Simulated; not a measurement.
```cif
data_si2mon4
_symmetry_space_group_name_H-M 'P 1'
_symmetry_Int_Tables_number 1
_cell_length_a 2.8858
_cell_length_b 2.8858
_cell_length_c 25.0579
_cell_angle_alpha 90.000
_cell_angle_beta 90.000
_cell_angle_gamma 120.000
_cell_volume 180.72
loop_
_atom_site_label
_atom_site_type_symbol
_atom_site_fract_x
_atom_site_fract_y
_atom_site_fract_z
_atom_site_occupancy
N1 N 0.00000 0.00000 0.35917 1
Si2 Si 0.33333 0.66667 0.38012 1
N3 N 0.33333 0.66667 0.44999 1
Mo4 Mo 0.00000 0.00000 0.50000 1
N5 N 0.33333 0.66667 0.55001 1
Si6 Si 0.33333 0.66667 0.61988 1
N7 N 0.00000 0.00000 0.64083 1
_calc_subject 'MoSi2N4 monolayer in a perpendicular field'
_calc_method 'plane-wave DFT, PBE-D3(BJ), built-in PAW (set soft_1); PAW set soft_1 (and 1 further level or step)'
_calc_program 'unnamed code'
_calc_settings_of_one_run 'cutoff 420 eV, 18×18×1 k-mesh, smearing width 0.02585 eV, 1 layers, stack MoSi2N4 monolayer, PAW set soft 1'
_calc_cost '4 runs, 3 min in all on 2 threads of Arm Neoverse V1, shared host (the runs of this entry)'
_calc_notes 'The program’s warnings: xc potential rough in thin density. Semilocal functionals give gaps that are too small, and excitons are not included. Spin-orbit coupling is left out, which matters for the bands of elements this heavy. The outer anions sit over the metal atoms, one of several polytypes of such layers and not the lowest for every compound.'
_calc_gap_without_field '2.04 eV'
_calc_ionisation_energy_upper_face '5.54 eV'
_calc_electron_affinity_upper_face '3.50 eV'
_calc_equivalent_conductor_thickness_atoms_held '7.87 Å'
```

[Logs are printed without paths, hosts, clocks, repeated set-up lines and the standing remarks that a program may print on its own settings, such as how far it seeks lower states.]

[Hosts, paths, dates, database ids (printed as entryN), source tags and the programs' standing remarks are cut or masked in the printed files.]

[Maps of the electrostatic potential energy from the program leave out the sawtooth potential of an applied field or a dipole correction, so their vacuum need not be flat; planar profiles and work functions include it.]
